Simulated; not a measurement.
**Phonons of AlInMo in the AlB2 type**

The plan: relax AlInMo in the AlB2 type, check its phonons, and, if the lattice is stable, compute its Eliashberg function and ρ(T).

Main program and level: unnamed code; DFT PBE, scalar-relativistic, plane waves, PAW; PAW set soft_1.

The structure was built from a prototype and need not be the compound's stable phase.

## 1. The structure

It takes space group P-6m2 (No. 187, hexagonal). The conventional cell has a = 4.003 Å, b = 4.003 Å, c = 4.203 Å, α = 90.00°, β = 90.00°, γ = 120.00°. Mo has 6 Al at 3.12 Å and 6 In at 3.12 Å nearest. Nearest to Al lie 3 In at 2.31 Å and 6 Mo at 3.12 Å. Nearest to In lie 3 Al at 2.31 Å and 6 Mo at 3.12 Å. Farther neighbours are not listed.

Coordinates:

```cif
data_structure
_symmetry_space_group_name_H-M 'P-6m2'
_symmetry_Int_Tables_number 187
_cell_length_a 4.0032
_cell_length_b 4.0032
_cell_length_c 4.2033
_cell_angle_alpha 90.000
_cell_angle_beta 90.000
_cell_angle_gamma 120.000
_cell_volume 58.34
loop_
_atom_site_label
_atom_site_type_symbol
_atom_site_symmetry_multiplicity
_atom_site_Wyckoff_symbol
_atom_site_fract_x
_atom_site_fract_y
_atom_site_fract_z
_atom_site_occupancy
Mo1 Mo 1 a 0.00000 0.00000 0.00000 1
Al1 Al 1 d 0.33333 0.66667 0.50000 1
In1 In 1 f 0.66667 0.33333 0.50000 1
```

## 2. Relaxing cell and atoms

Lattice constant and positions set the bands and the force constants, so the cell is relaxed first.

Input file input.yaml:

```yaml
crystal:
  lattice:
    - [4.00317, 0.0, 0.0]
    - [-2.00159, 3.46685, 0.0]
    - [0.0, 0.0, 4.20333]
  atoms:
    - { symbol: Mo, position: [0.0, 0.0, 0.0] }
    - { symbol: Al, position: [0.33333333, 0.66666667, 0.5] }
    - { symbol: In, position: [0.66666667, 0.33333333, 0.5] }
kpoints:
  mp_grid: { grid: [9, 9, 8] }
hamiltonian:
  xc: pbe
  pseudopotentials: { kind: paw, paw: { folder: soft_1 } }
scf:
  occupations: { method: gaussian, width: 0.1 }
output:
  forces: true
  stress: true
  eigenvalues: true
relax:
  adjacent_minimum: "off"
  f_tol: 0.005
  max_steps: 80
  cell: { stress_tol: 0.05 }
```

Started as:

```sh
dft run input.yaml --threads 4 --pin off --max-ram 12288MiB --backend cpu --events-out ev --progress --plain --runs-dir out
```

Numbers of over 12 decimals in the logs are rounded to 6 here.

Log:

```text
Engine: dft, aarch64-unknown-linux-gnu
Pseudopotentials: kind: paw
Pseudopotential: Mo, paw, valence charge 14, recommended cutoff 420 eV (normal), soft_1/Mo.paw
Pseudopotential: Al, paw, valence charge 3, recommended cutoff 420 eV (normal), soft_1/Al.paw
Pseudopotential: In, paw, valence charge 13, recommended cutoff 420 eV (normal), soft_1/In.paw
Functional definition: PBE
  parameter kappa = 0.804
  parameter beta = 0.066725
  exchange = pbe_x(kappa = kappa, mu = beta*pi^2/3)
  correlation = pbe_c(beta = beta)
Crystal: 3 atoms, lattice volume = 58.335 Å³
Basis set: ecut = 420 eV, 1143 PW (Γ), exchange–correlation on 54×54×60 points (8 copies of the dense FFT grid, shifted against one another)
Bands: 19, of which v1, the nominal top of the filled ones, is band 15 counted from 1 (14 counted from 0)
Symmetry: 12 space group operations
Space group: P-6m2 (ITA 187), of the structure as read, at distance tolerance 3.9e-5 Å
k-points: 60 of 648 (time reversal used)
Non-local potential: Mo, projectors of the file, l = 0: 3, l = 1: 2, l = 2: 2, l = 3: 1
Non-local potential: Al, projectors of the file, l = 0: 2, l = 1: 2, l = 2: 1
Non-local potential: In, projectors of the file, l = 0: 2, l = 1: 2, l = 2: 2, l = 3: 1
PAW form: soft (Blöchl's): semilocal exchange-correlation on the pseudo side does not see the compensation charge
PAW one-centre angular grid: Mo, 590 points (default); XC on 64 Gauss nodes
PAW one-centre angular grid: Al, 110 points (default); XC on 64 Gauss nodes
PAW one-centre angular grid: In, 590 points (default); XC on 64 Gauss nodes
Initial density: superposition of atomic densities (chi_scale 0.1, normalization cell, long waves kept (reshape's long-wave potential 0.00 eV rms))
Initial wavefunctions: pseudopotential atomic-orbital guess
Functional: x = pbe(κ = 0.804, μ = 0.219515), c = pbe(β = 0.066725)
SCF iter   1: F=—  HF=-11090.153398 eV  |F-HF|=—  |Δ(HF+E_count)|=         —  Δρ=1.08e-1  dr2=1.53e1  ethr=3.10e-3  ⟨swp⟩=5.8  Hψ=5608  notcnv=0
preconditioner: auto → Kerker (q_TF=auto, 2.442 Å⁻¹)  [metal: Δε(μ)=0.023 eV  Ē_g=11.435 eV  σ=0.100 eV  W_gap=0.13  n_scr=20 (ndim 8)  ℏωp=22.8 eV  f_vac=0.000  D(μ)=2.41/eV (n_scr^D=20)]
SCF iter   2: F=—  HF=-11087.431989 eV  |F-HF|=—  |Δ(HF+E_count)|=    2.72e0  Δρ=1.92e-2  dr2=2.07e-1  ethr=3.10e-3  ⟨swp⟩=3.0  Hψ=2923  notcnv=0
SCF iter   3: F=—  HF=-11087.425054 eV  |F-HF|=—  |Δ(HF+E_count)|=   6.94e-3  Δρ=1.11e-2  dr2=4.94e-2  ethr=6.91e-4  ⟨swp⟩=1.2  Hψ=1625  notcnv=0
SCF iter   4: F=—  HF=-11087.428115 eV  |F-HF|=—  |Δ(HF+E_count)|=   3.06e-3  Δρ=2.04e-3  dr2=3.17e-3  ethr=1.65e-4  ⟨swp⟩=2.0  Hψ=1344  notcnv=0
SCF iter   5: F=—  HF=-11087.427644 eV  |F-HF|=—  |Δ(HF+E_count)|=   4.71e-4  Δρ=7.46e-4  dr2=2.77e-4  ethr=1.06e-5  ⟨swp⟩=2.8  Hψ=1982  notcnv=0
SCF iter   6: F=—  HF=-11087.427605 eV  |F-HF|=—  |Δ(HF+E_count)|=   3.87e-5  Δρ=2.29e-4  dr2=3.12e-5  ethr=9.25e-7  ⟨swp⟩=2.1  Hψ=1548  notcnv=0
SCF iter   7: F=—  HF=-11087.427555 eV  |F-HF|=—  |Δ(HF+E_count)|=   5.01e-5  Δρ=7.78e-5  dr2=3.43e-6  ethr=1.04e-7  ⟨swp⟩=2.4  Hψ=2034  notcnv=0
SCF iter   8: F=—  HF=-11087.427555 eV  |F-HF|=—  |Δ(HF+E_count)|=   1.08e-8  Δρ=1.64e-5  dr2=2.59e-7  ethr=1.14e-8  ⟨swp⟩=2.6  Hψ=1796  notcnv=0
SCF iter   9: F=-11087.427555 eV  HF=-11087.427555 eV  |F-HF|=5.32e-9  |Δ(HF+E_count)|=   3.79e-9  Δρ=3.25e-6  dr2=9.40e-9  ethr=3.33e-10  ⟨swp⟩=4.1  Hψ=3682  notcnv=0
SCF 1 converged in 9 iterations: F = -11087.427555 eV  dr2 = 9.40e-9
  greatest PAW one-centre occupation: 0.998 electrons in one spin orbital (limit 2), on the Mo atom at site 0 (counted from 0), in its partial waves of l = 0
relax step   1: F+E_penalty+E_count = -11087.42755516 eV  Δ(F+E_penalty+E_count) = +0.000e0 eV  max|allowed force component| = 1.172e-16 eV/Å  Δτ_max = 0.0000 Å  P = +5.772 GPa  Ω = 58.335 Å³  (9 SCF iters, dr2 threshold 1.00e-7 eV, accepted)
Crystal: 3 atoms, lattice volume = 58.632 Å³
Basis set: ecut = 420 eV, 1141 PW (Γ), exchange–correlation on 54×54×60 points (8 copies of the dense FFT grid, shifted against one another)
Initial density: handed on by an earlier stage of this run
Initial wavefunctions: those handed on with the density
iter 1 solved again at ethr=5.61e-4 eV; its pass at ethr=3.10e-3 eV (dr2=1.68e-1 eV) is discarded
SCF iter   1: F=—  HF=-11088.174365 eV  |F-HF|=—  |Δ(HF+E_count)|=         —  Δρ=1.76e-2  dr2=1.67e-1  ethr=5.61e-4  ⟨swp⟩=1.0  Hψ=7283  notcnv=0
preconditioner: auto → Kerker (q_TF=auto, 2.440 Å⁻¹)  [metal: Δε(μ)=0.006 eV  Ē_g=10.340 eV  σ=0.100 eV  W_gap=0.03  n_scr=20 (ndim 8)  ℏωp=22.7 eV  f_vac=0.000  D(μ)=4.16/eV (n_scr^D=46)]
SCF iter   2: F=—  HF=-11088.146733 eV  |F-HF|=—  |Δ(HF+E_count)|=   2.76e-2  Δρ=4.14e-3  dr2=1.31e-2  ethr=5.57e-4  ⟨swp⟩=1.2  Hψ=1154  notcnv=0
SCF iter   3: F=—  HF=-11088.145344 eV  |F-HF|=—  |Δ(HF+E_count)|=   1.39e-3  Δρ=2.09e-3  dr2=3.98e-3  ethr=4.37e-5  ⟨swp⟩=1.0  Hψ=1141  notcnv=0
SCF iter   4: F=—  HF=-11088.144804 eV  |F-HF|=—  |Δ(HF+E_count)|=   5.40e-4  Δρ=3.45e-4  dr2=8.81e-5  ethr=1.33e-5  ⟨swp⟩=2.1  Hψ=1365  notcnv=0
SCF iter   5: F=—  HF=-11088.144763 eV  |F-HF|=—  |Δ(HF+E_count)|=   4.09e-5  Δρ=8.55e-5  dr2=4.15e-6  ethr=2.94e-7  ⟨swp⟩=2.1  Hψ=1496  notcnv=0
SCF iter   6: F=—  HF=-11088.144763 eV  |F-HF|=—  |Δ(HF+E_count)|=   2.40e-7  Δρ=2.31e-5  dr2=3.51e-7  ethr=1.00e-9  ⟨swp⟩=6.9  Hψ=5413  notcnv=0
SCF iter   7: F=-11088.144763 eV  HF=-11088.144763 eV  |F-HF|=1.02e-8  |Δ(HF+E_count)|=   8.56e-9  Δρ=5.97e-6  dr2=2.41e-8  ethr=1.00e-9  ⟨swp⟩=4.1  Hψ=3648  notcnv=0
SCF 2 converged in 7 iterations: F = -11088.144763 eV  dr2 = 2.41e-8
relax step   2: F+E_penalty+E_count = -11088.14476273 eV  Δ(F+E_penalty+E_count) = -7.172e-1 eV  max|allowed force component| = 5.705e-17 eV/Å  Δτ_max = 0.0000 Å  P = +1.333 GPa  Ω = 58.632 Å³  energy of the carried Pulay correction = -2.230e-5 eV  (7 SCF iters, dr2 threshold 3.00e-7 eV, accepted)
Crystal: 3 atoms, lattice volume = 57.641 Å³
Basis set: ecut = 420 eV, 1135 PW (Γ), exchange–correlation on 54×54×60 points (8 copies of the dense FFT grid, shifted against one another)
iter 1 solved again at ethr=2.09e-4 eV; its pass at ethr=3.10e-3 eV (dr2=6.27e-2 eV) is discarded
SCF iter   1: F=—  HF=-11088.749600 eV  |F-HF|=—  |Δ(HF+E_count)|=         —  Δρ=9.22e-3  dr2=6.21e-2  ethr=2.09e-4  ⟨swp⟩=1.0  Hψ=7002  notcnv=0
preconditioner: auto → Kerker (q_TF=auto, 2.447 Å⁻¹)  [metal: Δε(μ)=0.010 eV  Ē_g=10.406 eV  σ=0.100 eV  W_gap=0.06  n_scr=20 (ndim 8)  ℏωp=22.9 eV  f_vac=0.000  D(μ)=3.41/eV (n_scr^D=26)]
[...]
relax step   7: F+E_penalty+E_count = -11090.42499342 eV  Δ(F+E_penalty+E_count) = -3.847e-1 eV  max|allowed force component| = 5.358e-17 eV/Å  Δτ_max = 0.0000 Å  P = +3.010 GPa  Ω = 51.186 Å³  energy of the carried Pulay correction = +1.329e-3 eV  (6 SCF iters, dr2 threshold 3.00e-7 eV, accepted)
relax step   8: F+E_penalty+E_count = -11090.66153995 eV  Δ(F+E_penalty+E_count) = -2.365e-1 eV  max|allowed force component| = 5.050e-17 eV/Å  Δτ_max = 0.0000 Å  P = +4.589 GPa  Ω = 50.505 Å³  energy of the carried Pulay correction = +1.475e-3 eV  (6 SCF iters, dr2 threshold 3.00e-7 eV, accepted)
relax step   9: F+E_penalty+E_count = -11090.64649870 eV  Δ(F+E_penalty+E_count) = +1.504e-2 eV  max|allowed force component| = 3.816e-17 eV/Å  Δτ_max = 0.0000 Å  P = -5.196 GPa  Ω = 54.296 Å³  energy of the carried Pulay correction = +8.151e-4 eV  (6 SCF iters, dr2 threshold 3.00e-7 eV, rejected (line search))
relax step  10: F+E_penalty+E_count = -11090.68368844 eV  Δ(F+E_penalty+E_count) = -2.215e-2 eV  max|allowed force component| = 3.315e-17 eV/Å  Δτ_max = 0.0000 Å  P = +0.112 GPa  Ω = 52.068 Å³  energy of the carried Pulay correction = +1.198e-3 eV  (8 SCF iters, accepted)
relax step  11: F+E_penalty+E_count = -11090.68374026 eV  Δ(F+E_penalty+E_count) = -5.182e-5 eV  max|allowed force component| = 4.202e-17 eV/Å  Δτ_max = 0.0000 Å  P = +0.008 GPa  Ω = 52.104 Å³  energy of the carried Pulay correction = +1.192e-3 eV  (6 SCF iters, dr2 threshold 2.87e-7 eV, accepted)
relax step  12: F+E_penalty+E_count = -11090.68374506 eV  Δ(F+E_penalty+E_count) = -4.796e-6 eV  max|allowed force component| = 1.812e-17 eV/Å  Δτ_max = 0.0000 Å  P = -0.000 GPa  Ω = 52.106 Å³  energy of the carried Pulay correction = +1.191e-3 eV  (6 SCF iters, dr2 threshold 1.61e-8 eV, accepted)
relax step  13: F+E_penalty+E_count = -11090.69420728 eV  Δ(F+E_penalty+E_count) = -1.046e-2 eV  max|allowed force component| = 2.352e-17 eV/Å  Δτ_max = 0.0000 Å  P = +0.362 GPa  Ω = 52.106 Å³  stress off target by 5.44e-1 GPa  SCF on the basis re-selected at this cell (its energy is not comparable with the rows above)  (6 SCF iters)
relax step  14: F+E_penalty+E_count = -11090.69450229 eV  Δ(F+E_penalty+E_count) = -2.950e-4 eV  max|allowed force component| = 4.395e-17 eV/Å  Δτ_max = 0.0000 Å  P = +0.023 GPa  Ω = 52.251 Å³  energy of the carried Pulay correction = -2.863e-5 eV  (6 SCF iters, dr2 threshold 3.00e-7 eV, accepted)
iter 1 solved again at ethr=2.61e-8 eV; its pass at ethr=3.10e-3 eV (dr2=7.82e-6 eV) is discarded
SCF iter   1: F=—  HF=-11090.694558 eV  |F-HF|=—  |Δ(HF+E_count)|=         —  Δρ=3.65e-5  dr2=1.65e-8  ethr=2.61e-8  ⟨swp⟩=4.1  Hψ=8741  notcnv=0
preconditioner: auto → none  [metal: Δε(μ)=0.048 eV  Ē_g=10.857 eV  σ=0.100 eV  W_gap=0.26  n_scr=8 (ndim 8)  ℏωp=24.1 eV  f_vac=0.000  D(μ)=2.05/eV (n_scr^D=8)]
SCF iter   2: F=—  HF=-11090.694534 eV  |F-HF|=—  |Δ(HF+E_count)|=   2.37e-5  Δρ=1.82e-5  dr2=4.35e-9  ethr=5.51e-11  ⟨swp⟩=2.0  Hψ=2003  notcnv=0
SCF iter   3: F=—  HF=-11090.694535 eV  |F-HF|=—  |Δ(HF+E_count)|=   4.05e-7  Δρ=2.35e-6  dr2=5.78e-10  ethr=1.45e-11  ⟨swp⟩=2.1  Hψ=1342  notcnv=0
SCF iter   4: F=—  HF=-11090.694535 eV  |F-HF|=—  |Δ(HF+E_count)|=   6.20e-9  Δρ=2.45e-7  dr2=4.81e-11  ethr=1.93e-12  ⟨swp⟩=2.2  Hψ=1680  notcnv=0
iter 5 did not close the SCF: its close was put off for the readings that it lacked (scf_convergence_deferred on its scf_iter line)
SCF iter   5: F=-11090.694535 eV  HF=-11090.694535 eV  |F-HF|=3.64e-12  |Δ(HF+E_count)|=  7.28e-12  Δρ=6.51e-8  dr2=1.76e-12  ethr=1.00e-12  ⟨swp⟩=1.0  Hψ=1140  notcnv=0
iter 6 did not close the SCF: its close was put off for the readings that it lacked (scf_convergence_deferred on its scf_iter line)
SCF iter   6: F=-11090.694535 eV  HF=-11090.694535 eV  |F-HF|=1.82e-12  |Δ(HF+E_count)|=  3.64e-12  Δρ=1.67e-8  dr2=1.67e-13  ethr=1.00e-12  ⟨swp⟩=1.0  Hψ=1140  notcnv=0
iter 7 did not close the SCF: its close was put off for the readings that it lacked (scf_convergence_deferred on its scf_iter line)
SCF iter   7: F=-11090.694535 eV  HF=-11090.694535 eV  |F-HF|=1.82e-12  |Δ(HF+E_count)|=  3.64e-12  Δρ=3.31e-9  dr2=2.68e-15  ethr=1.00e-12  ⟨swp⟩=1.0  Hψ=1140  notcnv=0
iter 8 did not close the SCF: its close was put off for the readings that it lacked (scf_convergence_deferred on its scf_iter line)
SCF iter   8: F=-11090.694535 eV  HF=-11090.694535 eV  |F-HF|=1.82e-12  |Δ(HF+E_count)|=  1.82e-12  Δρ=8.01e-10  dr2=1.94e-16  ethr=1.00e-12  ⟨swp⟩=1.0  Hψ=1140  notcnv=0
SCF iter   9: F=-11090.694535 eV  HF=-11090.694535 eV  |F-HF|=3.64e-12  |Δ(HF+E_count)|=  1.82e-12  Δρ=1.05e-10  dr2=4.90e-18  ethr=1.00e-12  ⟨swp⟩=1.9  Hψ=2655  notcnv=0
SCF 15 converged in 9 iterations: F = -11090.694535 eV  dr2 = 4.90e-18
relax step  15: F+E_penalty+E_count = -11090.69453461 eV  Δ(F+E_penalty+E_count) = -3.232e-5 eV  max|allowed force component| = 5.127e-17 eV/Å  Δτ_max = 0.0000 Å  P = +0.024 GPa  Ω = 52.251 Å³  stress off target by 3.77e-2 GPa  SCF on the basis re-selected at this cell (its energy is not comparable with the rows above)  (9 SCF iters)
basis re-selected at this cell: Δ(F+E_penalty+E_count) = -3.232e-5 eV, ΔP = +0.000 GPa vs the last step (what re-selecting the basis moved, of the pressure what is left beyond the Pulay correction that the steps carried, after the strain that the cell walked since its last selection, with what the two solves' SCF thresholds leave and, on support functions, any second-order correction that the steps lacked; it is no m [...]
SCF converged after 9 iterations
Free energy (F): -11090.694535 eV
Harris-Foulkes:  -11090.694535 eV  (|F-HF|=3.64e-12)
Internal energy: -11090.684294 eV  (E = F + TS)
E sigma→0 (E₀):  -11090.689414 eV
Entropy (-TS):   -0.010241 eV (-3.414 meV/atom)
Fermi energy:    14.305289 eV
--- Per-component energies (eV) ---
  E_band       = -92.613066
  E_kinetic    = 664.800797
  E_local      = -2151.369810  (includes V_loc(G=0)·N_el)
  E_nonlocal   = 486.552747
  E_hartree    = 843.964570
  E_xc         = -356.896980
  E_vxc        = -338.510949  (∫ρ·V_xc dr)
  E_paw        = -7891.690839  (= ΣΔE_a)
  E_vpaw       = -442.015166  (= ΣTr[D̂ρ^β])
  E_aug_tail   = 0.000175  (compensation charges beyond the density's cutoff)
  E_ewald      = -2686.044953
  E_smearing   = -0.010241  (= −TS)
  E_closure    = 0.000000  (closes the sum)
  Σ components = -11090.694535   (vs F -11090.694535, Δ=0.00e0)
--- Forces (eV/Å), atoms counted from 1 ---
  atom   1  Mo    -0.00000000    -0.00000000     0.00000000
  atom   2  Al    -0.00000000     0.00000000     0.00000000
  atom   3  In    -0.00000000    -0.00000000     0.00000000
  max |Σ_I F_I| component: 4.05e-17 eV/Å
--- Stress (GPa, compression-positive) ---
        0.037655       0.000000       0.000000
        0.000000       0.037655       0.000000
        0.000000       0.000000      -0.004757
  P = ⅓ Tr σ = 0.0235 GPa (0.235 kbar)
--- Band table (eV; the first three rows and the last of 60) ---
  k-point 0: bands = [... 11 lower, 10.4793, 11.4069, 12.7592, 15.1592, 15.1592, 15.8518, 15.8518, 18.0787]
  k-point 1: bands = [... 11 lower, 10.7737, 11.9085, 13.0199, 14.0623, 14.0623, 16.9738, 16.9738, 18.0051]
  k-point 2: bands = [... 11 lower, 11.5960, 12.7285, 12.8547, 12.8547, 13.8203, 16.8555, 17.6055, 17.6055]
  k-point 59: bands = [... 11 lower, 11.2207, 11.4920, 12.9557, 14.1158, 15.0758, 15.3804, 15.4313, 15.7922]
--- Relaxed structure (13 steps of the walk, 12 accepted, 2 SCFs on fresh bases) ---
  F+E_penalty+E_count = -11090.69453461 eV   max|allowed force component| = 5.127e-17 eV/Å   (the final SCF, on the basis selected at the relaxed cell)
  cell:  # Å, volume = 52.2506 Å³
    - [4.646496, 3.3506625059836956e-6, 0.0]
    - [-2.323251, 4.023982, 0.0]
    - [0.0, 0.0, 2.794533]
  atoms:
    - { symbol: Mo, position: [0, 0, 0.0] }
    - { symbol: Al, position: [0.333333, 0.666667, 0.500000] }
    - { symbol: In, position: [0.666667, 0.333333, 0.500000] }
```

Elapsed: 29 s, on 4 threads of Arm Neoverse V2, shared host; peak memory 0.45 GiB; 1.8 min of CPU time.

Relaxation path:

| step | energy less that of the first step (eV) | largest force component (eV/Å) | pressure (GPa) | volume (Å³) |
| --- | --- | --- | --- | --- |
| 1 | 0.0000 | 0.0000 | 5.77 | 58.34 |
| 2 | -0.7172 | 0.0000 | 1.33 | 58.63 |
| 3 | -1.3106 | 0.0000 | -0.54 | 57.64 |
| 4 | -1.8160 | 0.0000 | -0.87 | 56.11 |
| 5 | -2.2315 | 0.0000 | -0.07 | 54.35 |
| 6 | -2.6127 | 0.0000 | 1.17 | 52.67 |
| 7 | -2.9974 | 0.0000 | 3.01 | 51.19 |
| 8 | -3.2340 | 0.0000 | 4.59 | 50.51 |
| 9 | -3.2189 | 0.0000 | -5.20 | 54.30 |
| 10 | -3.2561 | 0.0000 | 0.11 | 52.07 |
| 11 | -3.2562 | 0.0000 | 0.01 | 52.10 |
| 12 | -3.2562 | 0.0000 | 0.00 | 52.11 |
| 13* | -3.2667 | 0.0000 | 0.36 | 52.11 |
| 14 | -3.2669 | 0.0000 | 0.02 | 52.25 |
| 15* | -3.2670 | 0.0000 | 0.02 | 52.25 |

Relaxation steps marked * repeat the geometry before them on a plane-wave basis chosen anew for their cell, so energy and pressure can jump there. Relaxation step 9 was tried and not accepted.

Forces are held to the 12 operations that the run works with; a distortion that breaks them can't arise in this run.

| cell as run | before | after | change |
| --- | --- | --- | --- |
| a (Å) | 4.003 | 4.646 | +16.1 % |
| b (Å) | 4.003 | 4.646 | +16.1 % |
| c (Å) | 4.203 | 2.795 | -33.5 % |
| volume (Å³/atom) | 19.45 | 17.42 | -10.4 % |

Final coordinates:

```xyz
3
Lattice="4.6465 0.0000 0.0000 -2.3233 4.0240 0.0000 0.0000 0.0000 2.7945" Properties=species:S:1:pos:R:3 pbc="T T T"
Mo    0.0000    0.0000    0.0000
Al    0.0000    2.6827    1.3973
In    2.3232    1.3413    1.3973
```

Numbers from this step:

```
pressure          : 0.02352 GPa
volume per atom   : 17.42 Å³/atom
metallic on mesh  : yes
gap on the k-mesh : 0 eV
```

The largest force is now zero by symmetry and the largest stress component 0.038 GPa.

## 3. Relaxation

The relaxation is repeated from the new cell as a check.

input.yaml, the sections that differ from step 2:

```yaml
crystal:
  lattice:
    - [4.6464956564, 3.3507e-06, 0.0]
    - [-2.3232507299, 4.0239816016, 0.0]
    - [0.0, 0.0, 2.7945328273]
  atoms:
    - { symbol: Mo, position: [0.0, 0.0, 0.0] }
    - { symbol: Al, position: [0.3333333333, 0.6666666667, 0.5] }
    - { symbol: In, position: [0.6666666667, 0.3333333333, 0.5] }
kpoints:
  mp_grid: { grid: [9, 9, 10] }
# hamiltonian, scf, output, relax: as in step 2
```

Log:

```text
[the first part of the log is left out]
  E_vxc        = -338.463576  (∫ρ·V_xc dr)
  E_paw        = -7891.614236  (= ΣΔE_a)
  E_vpaw       = -441.898966  (= ΣTr[D̂ρ^β])
  E_aug_tail   = 0.000174  (compensation charges beyond the density's cutoff)
  E_ewald      = -2683.707028
  E_smearing   = -0.009917  (= −TS)
  E_closure    = -0.000000  (closes the sum)
  Σ components = -11090.677545   (vs F -11090.677545, Δ=0.00e0)
[...]
--- Stress (GPa, compression-positive) ---
       -0.004119       0.000000       0.000000
        0.000000      -0.004119       0.000000
        0.000000       0.000000       0.044489
  P = ⅓ Tr σ = 0.0121 GPa (0.121 kbar)
--- Band table (eV; the first three rows and the last of 72) ---
[...]
--- Relaxed structure (3 steps of the walk, 3 accepted, 1 SCFs on fresh bases) ---
[...]
cell:  # Å, volume = 52.3642 Å³
    - [4.652586, 3.3550388235545677e-6, 0.0]
    - [-2.326296, 4.029256, 0.0]
    - [0.0, 0.0, 2.793285]
  atoms:
    - { symbol: Mo, position: [0, 0, 0.0] }
    - { symbol: Al, position: [0.333333, 0.666667, 0.5] }
    - { symbol: In, position: [0.666667, 0.333333, 0.5] }
```

Elapsed: 8.9 s, on 4 threads; peak memory 0.44 GiB; 33 s of CPU time.

The steps of the relaxation:

| step | energy less that of the first step (eV) | largest force component (eV/Å) | pressure (GPa) | volume (Å³) |
| --- | --- | --- | --- | --- |
| 1 | 0.0000 | 0.0000 | 0.27 | 52.25 |
| 2 | 0.0000 | 0.0000 | -0.32 | 52.50 |
| 3 | -0.0001 | 0.0000 | 0.01 | 52.36 |
| 4 | -0.0001 | 0.0000 | 0.01 | 52.36 |

The log counts 1 steps on a newly chosen plane-wave basis, not all of them marked here; energy and pressure can jump at such steps.

| conventional cell, symmetrised | before | after | change |
| --- | --- | --- | --- |
| a (Å) | 4.646 | 4.653 | +0.1 % |
| b (Å) | 4.646 | 4.653 | +0.1 % |
| c (Å) | 2.795 | 2.793 | -0.0 % |
| volume (Å³/atom) | 17.42 | 17.45 | +0.2 % |

Final coordinates:

```cif
data_structure
_symmetry_space_group_name_H-M 'P 1'
_symmetry_Int_Tables_number 1
_cell_length_a 4.6526
_cell_length_b 4.6526
_cell_length_c 2.7933
_cell_angle_alpha 90.000
_cell_angle_beta 90.000
_cell_angle_gamma 120.000
_cell_volume 52.36
loop_
_atom_site_label
_atom_site_type_symbol
_atom_site_fract_x
_atom_site_fract_y
_atom_site_fract_z
_atom_site_occupancy
Mo1 Mo 0.00000 0.00000 0.00000 1
Al2 Al 0.33333 0.66667 0.50000 1
In3 In 0.66667 0.33333 0.50000 1
```

Numbers from this step:

```
pressure        : 0.01208 GPa
volume per atom : 17.45 Å³/atom
```

The largest force is now zero by symmetry and the largest stress component 0.044 GPa.

(Continued in part 2 of 4.)

[Logs are printed without paths, hosts, clocks, repeated set-up lines and the standing remarks that a program may print on its own settings, such as how far it seeks lower states.]

[Hosts, paths, dates, database ids (printed as entryN), source tags and the programs' standing remarks are cut or masked in the printed files.]
